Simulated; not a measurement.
# An H-terminated Ge(111) film of 14 planes: surface electronic structure

How far below the vacuum do the levels of an H-terminated Ge(111) film of 14 planes lie, and where along the normal do they sit?

Program: an electronic-structure code. Level of theory: DFT, PBEsol, plane-wave PAW, scalar-relativistic; PAW set soft_1. Results are calculated unless marked as measured.

## 1. Starting point

The cell holds 16 atoms: 2 H and 14 Ge. Cell: a = 4.001 Å, b = 4.001 Å, c = 37.517 Å, α = 90.0°, β = 90.0°, γ = 60.0°. It derives from Ge. How the cell was made: hydrogen film; 14 atomic planes, hydrogen on both faces; atomic planes: 14. Regions: L1, 1 atom (1 H); L2, 1 atom (1 Ge); L3, 1 atom (1 Ge); mid, 2 atoms (2 Ge); rest, 11 atoms (10 Ge and 1 H). Vacuum lies along c.

## 2. Relaxing the atoms

The cut or typed positions aren't at rest, and spectra shift with geometry, so the relaxation comes first. 6 atoms are held to stand for the bulk.

input.yaml

```yaml
crystal:
  lattice:
    - [4.000810168, 0.0, 0.0]
    - [2.000405084, 3.4648032412, 0.0]
    - [0.0, 0.0, 37.5165488942]
  atoms:
    - { symbol: H, position: [0.0, 0.0, 0.813415674] }
    - { symbol: Ge, position: [0.0, 0.0, 0.772100573] }
    - { symbol: Ge, position: [0.666666667, 0.666666667, 0.750332527] }
    - { symbol: Ge, position: [0.666666667, 0.666666667, 0.68502839] }
    - { symbol: Ge, position: [0.333333333, 0.333333333, 0.663260344] }
    - { symbol: Ge, position: [0.333333333, 0.333333333, 0.597956206] }
    - { symbol: Ge, position: [0.0, 0.0, 0.57618816] }
    - { symbol: Ge, position: [0.0, 0.0, 0.510884023] }
    - { symbol: Ge, position: [0.666666667, 0.666666667, 0.489115977] }
    - { symbol: Ge, position: [0.666666667, 0.666666667, 0.42381184] }
    - { symbol: Ge, position: [0.333333333, 0.333333333, 0.402043794] }
    - { symbol: Ge, position: [0.333333333, 0.333333333, 0.336739656] }
    - { symbol: Ge, position: [0.0, 0.0, 0.31497161] }
    - { symbol: Ge, position: [0.0, 0.0, 0.249667473] }
    - { symbol: Ge, position: [0.666666667, 0.666666667, 0.227899427] }
    - { symbol: H, position: [0.666666667, 0.666666667, 0.186584326] }
kpoints:
  mp_grid: { grid: [6, 6, 1] }
scf:
  occupations: { method: fermi_dirac, width: 0.02 }
  n_extra_bands: 13
hamiltonian:
  xc: pbesol
  pseudopotentials: { kind: paw, paw: { folder: soft_1 }, xc_functional: pbe }
output:
  forces: true
  write_potential: true
  volumetric_format: []
relax:
  f_tol: 0.03
  max_steps: 45
  constraints: [{ sites: [5, 6, 7, 8, 9, 10] }]
```

Command:

```bash
$ dft run input.yaml --threads 4 --pin off --max-ram 11264MiB --backend cpu --events-out ev --progress --plain --runs-dir out
```

Numbers of over 12 decimals in the logs are rounded to 6 here.

Output:

```text
scf.n_extra_bands = 13 over 99 filled bands (N_el = 198.0): the run solves 112 bands
Engine: dft, aarch64-unknown-linux-gnu
Pseudopotentials: kind: paw
Pseudopotential: H, paw, valence charge 1, recommended cutoff 420 eV (normal), soft_1/H.paw
Pseudopotential: Ge, paw, valence charge 14, recommended cutoff 420 eV (normal), soft_1/Ge.paw
Functional definition: PBEsol
  exchange = pbesol_x
  correlation = pbesol_c
Crystal: 16 atoms, lattice volume = 520.055 Å³
Basis set: ecut = 420 eV, 10253 PW (Γ), exchange–correlation on 54×54×512 points (8 copies of the dense FFT grid, shifted against one another)
Bands: 112, of which v1, the nominal top of the filled ones, is band 99 counted from 1 (98 counted from 0)
Symmetry: 12 space group operations
Space group: P-3m1 (ITA 164), of the structure as read, at distance tolerance 8.0e-5 Å
k-points: 7 of 36
Non-local potential: H, projectors of the file, l = 0: 2, l = 1: 1
Non-local potential: Ge, projectors of the file, l = 0: 2, l = 1: 2, l = 2: 3, l = 3: 1
PAW form: soft (Blöchl's): semilocal exchange-correlation on the pseudo side does not see the compensation charge
PAW frozen core: Ge, regenerated for the run's functional, and the local potential with it (the file was generated under x = pbe(κ = 0.804, μ = 0.219515), c = pbe(β = 0.066725))
PAW one-centre angular grid: H, 110 points (default); XC on 64 Gauss nodes
PAW one-centre angular grid: Ge, 590 points (default); XC on 64 Gauss nodes
Initial density: superposition of atomic densities (neutral atoms: chi_scale 0, normalization atom)
Initial wavefunctions: pseudopotential atomic-orbital guess
Functional: x = pbesol(κ = 0.804, μ = 0.123457), c = pbesol(β = 0.046)
iter 1 solved again at ethr=2.25e-3 eV; its pass at ethr=3.10e-3 eV (dr2=4.45e0 eV) is discarded
SCF iter   1: F=—  HF=-59580.528605 eV  |F-HF|=—  |Δ(HF+E_count)|=         —  Δρ=3.23e-2  dr2=4.45e0  ethr=2.25e-3  ⟨swp⟩=1.1  Hψ=3766  notcnv=0
preconditioner: auto → Resta (q_TF=auto, 2.323 Å⁻¹)  ε∞=2.1  [insulator: Δε(μ)=0.314 eV  Ē_g=21.408 eV  σ=0.020 eV  W_gap=1.00  n_scr=128 (ndim 8)  ℏωp=22.9 eV  f_vac=0.353  D(μ)=0.00/eV (n_scr^D=0)  ε∞_Penn≈2.1  vacuum switching on, ρ_ref=3.3e-2 e/Å³]
SCF iter   2: F=—  HF=-59579.848582 eV  |F-HF|=—  |Δ(HF+E_count)|=   6.80e-1  Δρ=1.72e-2  dr2=1.34e0  ethr=2.25e-3  ⟨swp⟩=2.4  Hψ=949  notcnv=0
SCF iter   3: F=—  HF=-59579.917869 eV  |F-HF|=—  |Δ(HF+E_count)|=   6.93e-2  Δρ=4.65e-3  dr2=4.95e0  ethr=6.77e-4  ⟨swp⟩=3.4  Hψ=1702  notcnv=0  defer=38  recentre
SCF iter   4: F=—  HF=-59579.600635 eV  |F-HF|=—  |Δ(HF+E_count)|=   3.17e-1  Δρ=1.83e-3  dr2=1.15e-1  ethr=6.77e-4  ⟨swp⟩=3.0  Hψ=1355  notcnv=0  defer=41
SCF iter   5: F=—  HF=-59579.595563 eV  |F-HF|=—  |Δ(HF+E_count)|=   5.07e-3  Δρ=1.09e-3  dr2=8.16e-3  ethr=5.82e-5  ⟨swp⟩=2.6  Hψ=945  notcnv=0  defer=41
SCF iter   6: F=—  HF=-59579.596929 eV  |F-HF|=—  |Δ(HF+E_count)|=   1.37e-3  Δρ=4.45e-4  dr2=1.11e-3  ethr=4.12e-6  ⟨swp⟩=2.0  Hψ=938  notcnv=0  defer=41
SCF iter   7: F=—  HF=-59579.597444 eV  |F-HF|=—  |Δ(HF+E_count)|=   5.15e-4  Δρ=1.13e-4  dr2=3.22e-4  ethr=5.62e-7  ⟨swp⟩=2.0  Hψ=943  notcnv=0  defer=41
SCF iter   8: F=—  HF=-59579.597450 eV  |F-HF|=—  |Δ(HF+E_count)|=   5.60e-6  Δρ=4.64e-5  dr2=2.32e-5  ethr=1.63e-7  ⟨swp⟩=2.0  Hψ=848  notcnv=0  defer=41
SCF iter   9: F=-59579.597450 eV  HF=-59579.597452 eV  |F-HF|=2.11e-6  |Δ(HF+E_count)|=   2.26e-6  Δρ=1.17e-5  dr2=2.45e-6  ethr=1.14e-8  ⟨swp⟩=10.1  Hψ=6568  notcnv=0
SCF 1 converged in 9 iterations: F = -59579.597450 eV  dr2 = 2.45e-6
  greatest PAW one-centre occupation: 0.998 electrons in one spin orbital (limit 2), on the Ge atom at site 14 (counted from 0), in its partial waves of l = 2
relax step   1: F+E_penalty+E_count = -59579.59744974 eV  Δ(F+E_penalty+E_count) = +0.000e0 eV  max|allowed force component| = 2.699e-1 eV/Å  Δτ_max = 0.0000 Å  (9 SCF iters, dr2 threshold 2.25e-5 eV, accepted)
Initial density: handed on by an earlier stage of this run
Initial wavefunctions: those handed on with the density
iter 1 solved again at ethr=1.30e-5 eV; its pass at ethr=3.10e-3 eV (dr2=2.58e-2 eV) is discarded
SCF iter   1: F=—  HF=-59579.608178 eV  |F-HF|=—  |Δ(HF+E_count)|=         —  Δρ=2.56e-3  dr2=2.52e-2  ethr=1.30e-5  ⟨swp⟩=2.0  Hψ=2247  notcnv=0  defer=41
preconditioner: auto → Resta (q_TF=auto, 2.323 Å⁻¹)  ε∞=2.1  [insulator: Δε(μ)=0.223 eV  Ē_g=21.538 eV  σ=0.020 eV  W_gap=0.99  n_scr=128 (ndim 8)  ℏωp=22.9 eV  f_vac=0.370  D(μ)=0.03/eV (n_scr^D=0)  ε∞_Penn≈2.1  vacuum switching on, ρ_ref=3.4e-2 e/Å³]
SCF iter   2: F=—  HF=-59579.606973 eV  |F-HF|=—  |Δ(HF+E_count)|=   1.21e-3  Δρ=1.19e-3  dr2=3.16e-2  ethr=1.27e-5  ⟨swp⟩=3.1  Hψ=952  notcnv=0  defer=41
SCF iter   3: F=—  HF=-59579.606473 eV  |F-HF|=—  |Δ(HF+E_count)|=   5.00e-4  Δρ=9.96e-4  dr2=3.03e-2  ethr=1.27e-5  ⟨swp⟩=3.4  Hψ=955  notcnv=0  defer=41
SCF iter   4: F=—  HF=-59579.603968 eV  |F-HF|=—  |Δ(HF+E_count)|=   2.51e-3  Δρ=3.47e-4  dr2=1.03e-3  ethr=1.27e-5  ⟨swp⟩=2.6  Hψ=917  notcnv=0  defer=41
SCF iter   5: F=—  HF=-59579.603901 eV  |F-HF|=—  |Δ(HF+E_count)|=   6.72e-5  Δρ=7.83e-5  dr2=2.84e-5  ethr=5.20e-7  ⟨swp⟩=2.0  Hψ=885  notcnv=0  defer=41
SCF iter   6: F=—  HF=-59579.603904 eV  |F-HF|=—  |Δ(HF+E_count)|=   3.36e-6  Δρ=3.32e-5  dr2=5.51e-6  ethr=1.43e-8  ⟨swp⟩=2.0  Hψ=928  notcnv=0  defer=41
SCF iter   7: F=-59579.603905 eV  HF=-59579.603905 eV  |F-HF|=9.04e-8  |Δ(HF+E_count)|=   1.13e-6  Δρ=7.46e-6  dr2=2.09e-7  ethr=2.30e-9  ⟨swp⟩=10.0  Hψ=5788  notcnv=0
SCF 2 converged in 7 iterations: F = -59579.603905 eV  dr2 = 2.09e-7
  Residual-converged pass: ⟨swp⟩=1.0  Hψ=812  notcnv=0  max |occ|·‖R‖ = 6.8e-9 eV (tolerance 1.0e-8 eV)  dr2=2.09e-7  dr2_onsite=6.41e-8  max |Δocc| = 2.2e-15
relax step   2: F+E_penalty+E_count = -59579.60390517 eV  Δ(F+E_penalty+E_count) = -6.455e-3 eV  max|allowed force component| = 9.814e-2 eV/Å  Δτ_max = 0.0526 Å  (7 SCF iters, dr2 threshold 4.55e-6 eV, accepted)
SCF iter   1: F=—  HF=-59579.606614 eV  |F-HF|=—  |Δ(HF+E_count)|=         —  Δρ=8.43e-4  dr2=2.77e-3  ethr=1.41e-5  ⟨swp⟩=3.0  Hψ=1276  notcnv=0  defer=41
preconditioner: auto → Resta (q_TF=auto, 2.323 Å⁻¹)  ε∞=2.1  [insulator: Δε(μ)=0.225 eV  Ē_g=21.526 eV  σ=0.020 eV  W_gap=0.99  n_scr=128 (ndim 8)  ℏωp=22.9 eV  f_vac=0.370  D(μ)=0.03/eV (n_scr^D=0)  ε∞_Penn≈2.1  vacuum switching on, ρ_ref=3.4e-2 e/Å³]
SCF iter   2: F=—  HF=-59579.606411 eV  |F-HF|=—  |Δ(HF+E_count)|=   2.02e-4  Δρ=3.92e-4  dr2=3.26e-3  ethr=1.40e-6  ⟨swp⟩=2.0  Hψ=1000  notcnv=0  defer=41
SCF iter   3: F=—  HF=-59579.606422 eV  |F-HF|=—  |Δ(HF+E_count)|=   1.09e-5  Δρ=3.15e-4  dr2=3.91e-3  ethr=1.40e-6  ⟨swp⟩=2.3  Hψ=904  notcnv=0  defer=41
SCF iter   4: F=—  HF=-59579.606093 eV  |F-HF|=—  |Δ(HF+E_count)|=   3.29e-4  Δρ=1.30e-4  dr2=1.15e-4  ethr=1.40e-6  ⟨swp⟩=2.0  Hψ=852  notcnv=0  defer=41
SCF iter   5: F=—  HF=-59579.606077 eV  |F-HF|=—  |Δ(HF+E_count)|=   1.58e-5  Δρ=2.53e-5  dr2=3.60e-6  ethr=5.79e-8  ⟨swp⟩=2.0  Hψ=907  notcnv=0  defer=41
SCF iter   6: F=—  HF=-59579.606131 eV  |F-HF|=—  |Δ(HF+E_count)|=   5.36e-5  Δρ=9.99e-6  dr2=5.54e-7  ethr=1.82e-9  ⟨swp⟩=2.0  Hψ=959  notcnv=0  defer=41
SCF iter   7: F=-59579.606131 eV  HF=-59579.606131 eV  |F-HF|=1.23e-8  |Δ(HF+E_count)|=   8.99e-8  Δρ=2.62e-6  dr2=2.43e-8  ethr=5.05e-11  ⟨swp⟩=7.3  Hψ=5281  notcnv=0
SCF 3 converged in 7 iterations: F = -59579.606131 eV  dr2 = 2.43e-8
relax step   3: F+E_penalty+E_count = -59579.60613112 eV  Δ(F+E_penalty+E_count) = -2.226e-3 eV  max|allowed force component| = 4.207e-3 eV/Å  Δτ_max = 0.0176 Å  (7 SCF iters, accepted)
NSCF: frozen V_eff on 7 k-points
the band table was solved once a step of the walk had ended and its energy, with any forces and stress, was formed, with the checks that follow a solve (3577 applications of the Hamiltonian). They found nothing against the state; the energy, forces and stress were not computed again (output.eigenvalues in the input reference)
WARN: The output density's exchange-correlation potential varies sharply where the density is thin. Do not read a vacuum level from v_tot or v_xc, or from such a field of the output density. On a cell that repeats whose density bears no net charge and no dipole along the vacuum's axis use v_es (v_loc + v_h of the components); under efield.dipole_correction with no amplitude use v_es + v_field, which holds any externa [...]
SCF converged after 7 iterations
Free energy (F): -59579.606131 eV
Harris-Foulkes:  -59579.606131 eV  (|F-HF|=1.23e-8)
Internal energy: -59579.606055 eV  (E = F + TS)
E sigma→0 (E₀):  -59579.606093 eV
Entropy (-TS):   -0.000076 eV (-0.005 meV/atom)
Fermi energy:    3.622173 eV
--- Per-component energies (eV) ---
  E_band       = -3074.884456
  E_kinetic    = 1326.299814
  E_local      = -273334.943770  (includes V_loc(G=0)·N_el)
  E_nonlocal   = 3076.858952
  E_hartree    = 135441.839200
  E_xc         = -1011.330266
  E_vxc        = -933.223307  (∫ρ·V_xc dr)
  E_paw        = -27619.488102  (= ΣΔE_a)
  E_vpaw       = -4093.537415  (= ΣTr[D̂ρ^β])
  E_aug_tail   = -0.001513  (compensation charges beyond the density's cutoff)
  E_ewald      = 102528.308499
  E_core_change = 12.851129  (= ΣΔE_core)
  E_smearing   = -0.000076  (= −TS)
  E_closure    = 0.000000  (closes the sum)
  Σ components = -59579.606131   (vs F -59579.606131, Δ=0.00e0)
--- Forces (eV/Å), atoms counted from 1 ---
  atom   1  H     -0.00000000     0.00000000     0.00420663
  atom   2  Ge    -0.00000000    -0.00000000    -0.00238859
  atom   3  Ge    -0.00000000     0.00000000    -0.00407074
  atom   4  Ge    -0.00000000    -0.00000000     0.00220316
  atom   5  Ge    -0.00000000     0.00000000    -0.00027145
  atom   6  Ge     0.00000000    -0.00000000     0.01122757
  atom   7  Ge     0.00000000     0.00000000     0.02286574
  atom   8  Ge     0.00000000    -0.00000000    -0.01889893
  atom   9  Ge    -0.00000000     0.00000000     0.01889893
  atom  10  Ge     0.00000000    -0.00000000    -0.02286574
  atom  11  Ge     0.00000000     0.00000000    -0.01122757
  atom  12  Ge    -0.00000000    -0.00000000     0.00027145
  atom  13  Ge     0.00000000     0.00000000    -0.00220316
  atom  14  Ge    -0.00000000    -0.00000000     0.00407074
  atom  15  Ge    -0.00000000     0.00000000     0.00238859
  atom  16  H     -0.00000000    -0.00000000    -0.00420663
  max |Σ_I F_I| component: 6.03e-17 eV/Å
--- Band table (eV; the first three rows and the last of 7) ---
  k-point 0: bands = [... 95 lower, 3.2917, 3.2917, 3.5029, 3.5029, 3.7277, 3.8230, 3.9197, 4.0025, ... 9 higher]
  k-point 1: bands = [... 95 lower, 2.5338, 2.7879, 2.8400, 3.0652, 4.7638, 5.1513, 5.1618, 5.2383, ... 9 higher]
  k-point 2: bands = [... 95 lower, 1.8162, 2.1235, 2.1358, 2.3688, 4.2372, 4.3126, 4.5527, 4.7412, ... 9 higher]
  k-point 6: bands = [... 95 lower, 0.8501, 1.1244, 1.1244, 1.1344, 5.1855, 5.2265, 5.2265, 5.8429, ... 9 higher]
--- Relaxed structure (3 steps of the walk, 3 accepted, 0 SCFs on fresh bases) ---
  F+E_penalty+E_count = -59579.60613112 eV   max|allowed force component| = 4.207e-3 eV/Å
  atoms:
    - { symbol: H, position: [-1.766785013548831e-19, 4.336808689942019e-19, 0.812536] }
    - { symbol: Ge, position: [-2.3090926781026324e-19, 4.336808689942023e-19, 0.771143] }
    - { symbol: Ge, position: [0.666667, 0.666667, 0.750300] }
    - { symbol: Ge, position: [0.666667, 0.666667, 0.685136] }
    - { symbol: Ge, position: [0.333333, 0.333333, 0.663334] }
    - { symbol: Ge, position: [0.333333, 0.333333, 0.597956] }
    - { symbol: Ge, position: [4.336808689942018e-19, 4.336808689942019e-19, 0.57618816] }
    - { symbol: Ge, position: [4.336808689942018e-19, 4.336808689942019e-19, 0.510884023] }
    - { symbol: Ge, position: [0.666667, 0.666667, 0.489116] }
    - { symbol: Ge, position: [0.666667, 0.666667, 0.423812] }
    - { symbol: Ge, position: [0.333333, 0.333333, 0.402044] }
    - { symbol: Ge, position: [0.333333, 0.333333, 0.336666] }
    - { symbol: Ge, position: [3.5867867766670145e-19, 4.3368086899420096e-19, 0.314864] }
    - { symbol: Ge, position: [4.562299319594122e-19, 4.336808689942009e-19, 0.249700] }
    - { symbol: Ge, position: [0.666667, 0.666667, 0.228857] }
    - { symbol: H, position: [0.666667, 0.666667, 0.187464] }
```

It took 19 s on 4 threads of Arm Neoverse V2, shared host; peak memory 1.5 GiB; 75 s of CPU time.

The steps of the relaxation:

| step | energy less that of the first step (eV) | largest force component (eV/Å) |
| --- | --- | --- |
| 1 | 0.0000 | 0.2699 |
| 2 | -0.0065 | 0.0981 |
| 3 | -0.0087 | 0.0042 |

The run keeps the 12 symmetry operations that it works with, so distortions that break them were not tested.

The atoms that moved most (Å):

```
atom     dx     dy      dz  length
Ge15  0.000  0.000   0.036   0.036
 Ge2  0.000  0.000  -0.036   0.036
 H16  0.000  0.000   0.033   0.033
  H1  0.000  0.000  -0.033   0.033
```

This step gave:

```yaml
free_energy: -59579.6061 eV
fermi_energy: 3.622 eV
symmetry_operations: 12
gap_on_the_k_mesh: 0.2248 eV
ionisation_potential_upper_face: 4.232 eV
upper_vacuum_level_less_the_lowest_empty_level_kohn_sham_affinity: 4.007 eV
ionisation_potential_lower_face: 4.232 eV
```

The relaxation ends 0.5 meV an atom lower, with a largest force component of 0.0042 eV/Å on the free atoms.

## 3. Bands by layer

This is the main run. States are solved along the surface zone's path and weighed by where they lie along the normal, since photoemission sees the top layers.

input.yaml

```yaml
crystal:
  lattice:
    - [4.000810168, 0.0, 0.0]
    - [2.000405084, 3.4648032412, 0.0]
    - [0.0, 0.0, 37.5165488942]
  atoms:
    - { symbol: H, position: [0.0, 0.0, 0.8125362634] }
    - { symbol: Ge, position: [0.0, 0.0, 0.7711430263] }
    - { symbol: Ge, position: [0.6666666667, 0.6666666667, 0.7503000381] }
    - { symbol: Ge, position: [0.6666666667, 0.6666666667, 0.6851364538] }
    - { symbol: Ge, position: [0.3333333333, 0.3333333333, 0.6633340677] }
    - { symbol: Ge, position: [0.3333333333, 0.3333333333, 0.597956206] }
    - { symbol: Ge, position: [0.0, 0.0, 0.57618816] }
    - { symbol: Ge, position: [0.0, 0.0, 0.510884023] }
    - { symbol: Ge, position: [0.6666666667, 0.6666666667, 0.489115977] }
    - { symbol: Ge, position: [0.6666666667, 0.6666666667, 0.42381184] }
    - { symbol: Ge, position: [0.3333333333, 0.3333333333, 0.402043794] }
    - { symbol: Ge, position: [0.3333333333, 0.3333333333, 0.3366659323] }
    - { symbol: Ge, position: [0.0, 0.0, 0.3148635462] }
    - { symbol: Ge, position: [0.0, 0.0, 0.2496999619] }
    - { symbol: Ge, position: [0.6666666667, 0.6666666667, 0.2288569737] }
    - { symbol: H, position: [0.6666666667, 0.6666666667, 0.1874637366] }
kpoints:
  mp_grid: { grid: [6, 6, 1] }
scf:
  occupations: { method: fermi_dirac, width: 0.02 }
  n_extra_bands: 20
hamiltonian:
  xc: pbesol
  pseudopotentials: { kind: paw, paw: { folder: soft_1 }, xc_functional: pbe }
output:
  forces: true
  write_potential: true
  volumetric_format: []
  dos:
    projected: true
    de: 0.05
    e_range: [-30, 12]
    method: { smearing: { sigma: 0.12, scheme: gaussian } }
  eigenstates:
    kpoints:
      - [-0.33333333, 0.33333333, 0.0]
      - [-0.375, 0.3125, 0.0]
      - [-0.41666667, 0.29166667, 0.0]
      - [-0.45833333, 0.27083333, 0.0]
      - [0.5, 0.25, 0.0]
      - [0.45833333, 0.22916667, 0.0]
      # [... 30 more points ...]
      - [-0.375, 0.25, 0.0]
      - [-0.35416667, 0.29166667, 0.0]
    e_range: [-8.0, 6.0]
    unfold:
      supercell_matrix: [[1, 0, 0], [0, 1, 0], [0, 0, 1]]
      layers:
        axis: 3
        edges: [0.080844, 0.282282, 0.40518, 0.59482, 0.717717, 0.919154]
```

Output:

```text
[...]
Crystal: 16 atoms, lattice volume = 520.055 Å³
Basis set: ecut = 420 eV, 10253 PW (Γ), exchange–correlation on 54×54×512 points (8 copies of the dense FFT grid, shifted against one another)
Bands: 119, of which v1, the nominal top of the filled ones, is band 99 counted from 1 (98 counted from 0)
Symmetry: 12 space group operations
[...]
k-points: 7 of 36
[...]
SCF iter  11: F=-59579.606131 eV  HF=-59579.606131 eV  |F-HF|=2.53e-8  |Δ(HF+E_count)|=   5.16e-8  Δρ=1.05e-6  dr2=3.11e-8  ethr=5.05e-11  ⟨swp⟩=15.3  Hψ=6156  notcnv=0
SCF 1 converged in 11 iterations: F = -59579.606131 eV  dr2 = 3.11e-8
[...]
NSCF: frozen V_eff on 38 k-points
[...]
SCF converged after 11 iterations
Free energy (F): -59579.606131 eV
[...]
Internal energy: -59579.606055 eV  (E = F + TS)
E sigma→0 (E₀):  -59579.606093 eV
Entropy (-TS):   -0.000076 eV (-0.005 meV/atom)
Fermi energy:    3.622185 eV
[...]
--- Forces (eV/Å), atoms counted from 1 ---
  atom   1  H      0.00000000     0.00000000     0.00425818
  atom   2  Ge     0.00000000    -0.00000000    -0.00239047
  atom   3  Ge    -0.00000000     0.00000000    -0.00405028
  atom   4  Ge    -0.00000000    -0.00000000     0.00219945
  atom   5  Ge     0.00000000     0.00000000    -0.00026617
  atom   6  Ge     0.00000000    -0.00000000     0.01122079
  atom   7  Ge    -0.00000000     0.00000000     0.02284861
  atom   8  Ge     0.00000000    -0.00000000    -0.01886697
  atom   9  Ge    -0.00000000     0.00000000     0.01886697
  atom  10  Ge     0.00000000    -0.00000000    -0.02284861
  atom  11  Ge     0.00000000     0.00000000    -0.01122079
  atom  12  Ge    -0.00000000    -0.00000000     0.00026617
  atom  13  Ge     0.00000000     0.00000000    -0.00219945
  atom  14  Ge     0.00000000    -0.00000000     0.00405028
  atom  15  Ge     0.00000000     0.00000000     0.00239047
  atom  16  H      0.00000000    -0.00000000    -0.00425818
  max |Σ_I F_I| component: 3.70e-17 eV/Å
--- Band table (eV; the first three rows and the last of 7) ---
  k-point 0: bands = [... 95 lower, 3.2917, 3.2917, 3.5029, 3.5029, 3.7277, 3.8230, 3.9198, 4.0026, ... 16 higher]
  k-point 1: bands = [... 95 lower, 2.5339, 2.7880, 2.8401, 3.0652, 4.7638, 5.1513, 5.1618, 5.2383, ... 16 higher]
  k-point 2: bands = [... 95 lower, 1.8163, 2.1236, 2.1359, 2.3688, 4.2372, 4.3126, 4.5527, 4.7412, ... 16 higher]
  k-point 6: bands = [... 95 lower, 0.8501, 1.1244, 1.1244, 1.1344, 5.1855, 5.2265, 5.2265, 5.8429, ... 16 higher]
```

Run time: 42 s. Hardware: 4 threads; peak memory 2.2 GiB.

Numbers from this step:

```
zero of energy                                 : valence-band maximum
share of occupied states in no projected shell : 0.002 of the occupied states in the window
```

A(k,E), total over k along the path and E. Zero: valence-band maximum.

Ten even steps from '0' (0.2 eV⁻¹) to '9' (9.7 eV⁻¹), each cell a mean:
```
433359865688888863222223333433
112224786557776433321111125321
443444479843223321221100134334
333333334751013675333322464433
111110000164136545555666642111
000000000015563101344455410000
000000000002641000001111000000
000000000135764210000000000000
000000112467886443210000000000
000011125678898544443221100000
001222266565346655444444432100
444334764451013434555444433344
543357533510001432246655554445
223574234211111143222345666432
446743442100000124322222346644
886433221111111112233322233688
110000111000000011210000000011
000001210111111111110000000000
000012111000000011121000000000
000122111111111111122100000000
001221111111111111112220000000
233221221111111112212245555432
```
Columns: k along the path (Å⁻¹) from 0 to 2.48; rows upwards: E (eV) from -7.58 to 3.61.

(Part 1 of 2 ends here.)

[Logs are printed without paths, hosts, clocks, repeated set-up lines and the standing remarks that a program may print on its own settings, such as how far it seeks lower states.]

[Hosts, paths, dates, database ids (printed as entryN), source tags and the programs' standing remarks are cut or masked in the printed files.]

[Maps of the electrostatic potential energy from the program leave out the sawtooth potential of an applied field or a dipole correction, so their vacuum need not be flat; work functions include it.]
